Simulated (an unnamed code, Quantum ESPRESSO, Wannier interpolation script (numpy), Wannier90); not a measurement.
**honeycomb GaP sheet capped with H on both sides: topological class of the filled bands**

Do the filled bands of honeycomb GaP sheet capped with H on both sides carry a topological index?

Main program and level: unnamed code; PBE, plane waves, spinors with spin–orbit coupling.

## (1) Starting point

The cell holds 4 atoms: 1 Ga, 1 P and 2 H. Cell: a = 4.019 Å, b = 4.019 Å, c = 16.510 Å, α = 90.0°, β = 90.0°, γ = 120.0°. own sheet built from covalent radii, 13 A of vacuum; start for a relaxation. Vacuum lies along c.

 

## (2) Coarse relaxation

The built sheet is only a guess, so atoms and in-plane cell are relaxed first, cheaply: no spin–orbit coupling and a coarse mesh. The height of the cell is held.

The input, input.yaml:

```yaml
crystal:
  lattice:
    - [4.019224, 0.0, 0.0]
    - [-2.009612, 3.48075, 0.0]
    - [0.0, 0.0, 16.51]
  atoms:
    - { symbol: Ga, position: [0.33333333, 0.66666667, 0.51589945] }
    - { symbol: P, position: [0.66666667, 0.33333333, 0.47955784] }
    - { symbol: H, position: [0.33333333, 0.66666667, 0.60857056] }
    - { symbol: H, position: [0.66666667, 0.33333333, 0.39597214] }
kpoints:
  mp_grid: { grid: [5, 5, 1] }
scf:
  occupations: { method: fermi_dirac, width: 0.05 }
  max_iter: 100
  lower_state_search: "off"
hamiltonian:
  xc: pbe
  pseudopotentials: { kind: paw, paw: { folder: soft_1 } }
relax:
  adjacent_minimum: "off"
  f_tol: 0.05
  max_steps: 40
  cell: { fix: [c, alpha, beta] }
```

Command:

```console
> dft run input.yaml --threads 4 --pin off --max-ram 10240MiB --backend cpu --events-out ev --progress --plain --runs-dir out
```

Numbers of over 12 decimals in the logs are rounded to 6 here.

What it wrote:

```text
Engine: dft, aarch64-unknown-linux-gnu
Pseudopotentials: kind: paw
Pseudopotential: Ga, paw, valence charge 13, recommended cutoff 420 eV (normal), soft_1/Ga.paw
Pseudopotential: P, paw, valence charge 5, recommended cutoff 420 eV (normal), soft_1/P.paw
Pseudopotential: H, paw, valence charge 1, recommended cutoff 420 eV (normal), soft_1/H.paw
Functional definition: PBE
  parameter kappa = 0.804
[...]
F+E_penalty+E_count = -4570.84003364 eV   max|allowed force component| = 6.107e-3 eV/Å   (the final SCF, on the basis selected at the relaxed cell)
  cell:  # Å, volume = 219.0019 Å³
    - [3.913678, 0, 0]
    - [-1.956839, 3.389344, 0]
    - [0, 0, 16.51]
  atoms:
    - { symbol: Ga, position: [0.333333, 0.666667, 0.521243] }
    - { symbol: P, position: [0.666667, 0.333333, 0.474584] }
    - { symbol: H, position: [0.333333, 0.666667, 0.615746] }
    - { symbol: H, position: [0.666667, 0.333333, 0.388427] }
[key lines of the parts left out:]
SCF converged after 7 iterations
Free energy (F): -4570.840034 eV
Fermi energy:    -1.881873 eV
P = ⅓ Tr σ = -0.0093 GPa (-0.093 kbar)
```

It took 6.5 s on 4 threads of Arm Neoverse V1, shared host; peak memory 0.44 GiB; 12 s of CPU time.

The steps of the relaxation:

```
step  energy less that of the first step (eV)  largest force component (eV/Å)  pressure (GPa)  volume (Å³)
   1                                   0.0000                          1.0325            0.36       230.97
   2                                  -0.0851                          0.9833           -0.37       220.28
   3                                  -0.1219                          0.1872           -0.10       221.64
   4                                  -0.1244                          0.0294           -0.05       220.01
   5                                  -0.1248                          0.0066           -0.01       219.00
  6*                                  -0.1235                          0.0061           -0.01       219.00
```

Relaxation steps marked * repeat the geometry before them on a plane-wave basis chosen anew for their cell, so energy and pressure can jump there.

Forces are held to the 6 operations that the run works with; a distortion that breaks them can't arise in this run.

```
cell as run  before  after  change
      a (Å)   4.019  3.914  -2.6 %
      b (Å)   4.019  3.914  -2.6 %
```

The atoms that moved most (Å, along periodic axes as changes of fractional coordinates times the final cell, across vacuum about the mean position):

```csv
atom,dx,dy,dz,length
H4,0.000,0.000,-0.125,0.125
H3,0.000,0.000,0.118,0.118
Ga1,0.000,0.000,0.088,0.088
P2,0.000,0.000,-0.082,0.082
```

Final coordinates:

```cif
data_structure
_symmetry_space_group_name_H-M 'P 1'
_symmetry_Int_Tables_number 1
_cell_length_a 3.9137
_cell_length_b 3.9137
_cell_length_c 16.5100
_cell_angle_alpha 90.000
_cell_angle_beta 90.000
_cell_angle_gamma 120.000
_cell_volume 219.00
loop_
_atom_site_label
_atom_site_type_symbol
_atom_site_fract_x
_atom_site_fract_y
_atom_site_fract_z
_atom_site_occupancy
Ga1 Ga 0.33333 0.66667 0.52124 1
P2 P 0.66667 0.33333 0.47458 1
H3 H 0.33333 0.66667 0.61575 1
H4 H 0.66667 0.33333 0.38843 1
```

## (3) Relaxation

A finer mesh and a tighter force limit carry the relaxation on; a new start also renews the basis for the changed cell.

input.yaml, the sections that differ from step 2:

```yaml
crystal:
  lattice:
    - [3.913677672, 0.0, 0.0]
    - [-1.956838836, 3.3893442861, 0.0]
    - [0.0, 0.0, 16.51]
  atoms:
    - { symbol: Ga, position: [0.3333333333, 0.6666666667, 0.5212431343] }
    - { symbol: P, position: [0.6666666667, 0.3333333333, 0.4745843376] }
    - { symbol: H, position: [0.3333333333, 0.6666666667, 0.6157455857] }
    - { symbol: H, position: [0.6666666667, 0.3333333333, 0.3884269323] }
kpoints:
  mp_grid: { grid: [7, 7, 1] }
relax:
  adjacent_minimum: "off"
  f_tol: 0.01
  max_steps: 60
  cell: { fix: [c, alpha, beta] }
# scf, hamiltonian: as in step 2
```

What it wrote:

```text
[...]
Crystal: 4 atoms, lattice volume = 219.002 Å³
Basis set: ecut = 420 eV, 4339 PW (Γ), exchange–correlation on 54×54×240 points (8 copies of the dense FFT grid, shifted against one another)
Bands: 14, of which v1, the nominal top of the filled ones, is band 10 counted from 1 (9 counted from 0)
Symmetry: 6 space group operations
[...]
k-points: 8 of 49 (time reversal used)
[...]
--- Relaxed structure (1 steps of the walk, 1 accepted, 1 SCFs on fresh bases) ---
[...]
cell:  # Å, volume = 219.0019 Å³
    - [3.913678, 0.0, 0.0]
    - [-1.956839, 3.389344, 0.0]
    - [0.0, 0.0, 16.51]
  atoms:
    - { symbol: Ga, position: [0.333333, 0.666667, 0.5212431343] }
    - { symbol: P, position: [0.666667, 0.333333, 0.4745843376] }
    - { symbol: H, position: [0.333333, 0.666667, 0.6157455857] }
    - { symbol: H, position: [0.666667, 0.333333, 0.3884269323] }
[key lines of the parts left out:]
SCF converged after 7 iterations
Free energy (F): -4570.858162 eV
Fermi energy:    -1.889364 eV
P = ⅓ Tr σ = -0.0251 GPa (-0.251 kbar)
```

It took 1.6 s on 4 threads; peak memory 0.44 GiB; 5.8 s of CPU time.

Little changed from the start: no atom moved by 0.005 Å and no cell edge by 0.1 %.

## (4) SCF on spinors, the unnamed code

Spin–orbit coupling can change the order of the bands, so the run uses two-component states.

The input, input.yaml:

```yaml
crystal:
  lattice:
    - [3.913677672, 0.0, 0.0]
    - [-1.956838836, 3.3893442861, 0.0]
    - [0.0, 0.0, 16.51]
  atoms:
    - { symbol: Ga, position: [0.3333333333, 0.6666666667, 0.5212431343] }
    - { symbol: P, position: [0.6666666667, 0.3333333333, 0.4745843376] }
    - { symbol: H, position: [0.3333333333, 0.6666666667, 0.6157455857] }
    - { symbol: H, position: [0.6666666667, 0.3333333333, 0.3884269323] }
kpoints:
  mp_grid: { grid: [6, 6, 1] }
  band_path:
    path:
      - [0.0, 0.0, 0.0]
      - [0.5, 0.0, 0.0]
      - [0.3333333333, 0.3333333333, 0.0]
      - [0.0, 0.0, 0.0]
    npoints: 15
scf:
  occupations: { method: fermi_dirac, width: 0.05 }
  n_extra_bands: 12
  max_iter: 120
  lower_state_search: "off"
hamiltonian:
  xc: pbe
  pseudopotentials: { kind: paw_fr, paw: { folder: soft_1 } }
magnetization:
  noncollinear: true
  spin_orbit: true
output:
  write_bands: true
  eigenvalues: true
checkpoint:
  write: ck
```

What it wrote:

```text
[...]
non-collinear run that drives no moment, with spin-orbit: no starting moment large enough to seed its density (crystal.atoms[].spin), no starting occupations that ask for one, no magnetisation constraint and no magnetic field, so the semilocal B_xc is pinned to zero
Crystal: 4 atoms, lattice volume = 219.002 Å³
Basis set: ecut = 420 eV, 4339 PW (Γ)
[...]
k-point 0: bands = [... 16 lower, -3.1241, -3.1241, -3.0637, -3.0637, -0.7156, -0.7156, 0.9469, 0.9469, ... 8 higher]
  k-point 1: bands = [... 16 lower, -4.4857, -4.4491, -3.5025, -3.5000, 0.3103, 0.3164, 1.1512, 1.1537, ... 8 higher]
  k-point 2: bands = [... 16 lower, -4.8034, -4.7958, -4.1228, -4.1210, 0.0012, 0.0133, 1.5449, 1.5516, ... 8 higher]
  k-point 6: bands = [... 16 lower, -6.0379, -6.0168, -4.6972, -4.6890, 1.7527, 1.7750, 1.8621, 1.8720, ... 8 higher]
[key lines of the parts left out:]
SCF converged after 9 iterations
Magnetization: |M| = 0.0000 μB,  M = (+0.0000, +0.0000, +0.0000) μB
Free energy (F): -4570.937262 eV
Fermi energy:    -1.883080 eV
```

Run time: 13 s. Hardware: 4 threads; peak memory 0.84 GiB; 50 s of CPU time.

This step gave:

| Quantity | Value |
| --- | --- |
| Fermi energy | -1.883 eV |
| gap, the smaller of mesh and path | 2.348 eV |

The run, held to time reversal, converged; its Fermi energy lies at -1.88 eV on this program's zero.

## (5) Topological invariants

The run restarts from the converged density, follows the filled states over planes of the zone, and reads parities where the symmetry of the state allows it.

Edit input.yaml of step 4 so:

```diff
@@ -12,9 +12,2 @@
   mp_grid: { grid: [6, 6, 1] }
-  band_path:
-    path:
-      - [0.0, 0.0, 0.0]
-      - [0.5, 0.0, 0.0]
-      - [0.3333333333, 0.3333333333, 0.0]
-      - [0.0, 0.0, 0.0]
-    npoints: 15
 scf:
@@ -30,6 +23,5 @@
   spin_orbit: true
+checkpoint:
+  read: ck
 output:
-  write_bands: true
-  eigenvalues: true
-checkpoint:
-  write: ck
+  topological_invariants: true
```

What it wrote:

```text
[...]
Crystal: 4 atoms, lattice volume = 219.002 Å³
Basis set: ecut = 420 eV, 4339 PW (Γ)
Bands: 32, of which v1, the nominal top of the filled ones, is band 20 counted from 1 (19 counted from 0)
Symmetry: 6 space group operations + 6 with time reversal
[...]
k-points: 7 of 36 (time reversal used)
[...]
--- Topological invariants of the lowest 20 bands, as many as the electrons (of this functional, at the state reached) ---
  two sampled axes: the sheet's index is ν = 0
  bands 20 and 21 are separated throughout the plane, as estimated from the states at the SCF's k-points
  smallest direct gap kept (no minimum is searched for): 2.3481 eV, known to 2.3e-4 eV, at k = (0.0000, 0.0000, 0.0000) in reciprocal vectors
  plane       ν
  k3 = 0      0
[key lines of the parts left out:]
Converged-ψ floor refinement (derivative, response, wavefunction or occupation consumer): ⟨swp⟩=6.9  Hψ=1727  notcnv=0
SCF converged after 3 iterations
Magnetization: |M| = 0.0000 μB,  M = (+0.0000, +0.0000, +0.0000) μB
Free energy (F): -4570.937262 eV
Fermi energy:    -1.883079 eV
```

Run time: 9.9 s. Hardware: 4 threads; peak memory 0.78 GiB.

Planes of the zone:

| normal | place | result |
| --- | --- | --- |
| b3 | centre | ν = 0 |

The Z₂ index is 0: no edge states are protected by time reversal.

## (6) Results

```yaml
direct_gap_between_filled_and_empty_bands: open
z_index_of_the_sheet: 0
```

What this shows: The Z₂ index is 0: no edge states are protected by time reversal.

[Logs and program files are shortened in this print: banners, set-up blocks, solver, clock and traceback lines can be left out without a mark of their own.]

[Logs are printed without paths, hosts, clocks, repeated set-up lines and the standing remarks that a program may print on its own settings, such as how far it seeks lower states.]

[Hosts, paths, dates, database ids (printed as entryN), source tags and the programs' standing remarks are cut or masked in the printed files.]

[Where a cell is said to come from a database of computed structures, the database is the Materials Project.]

[Lattice constants of own cells that a recipe calls measured were typed without a cited source.]

[This study's Quantum ESPRESSO runs used version 7.5.]
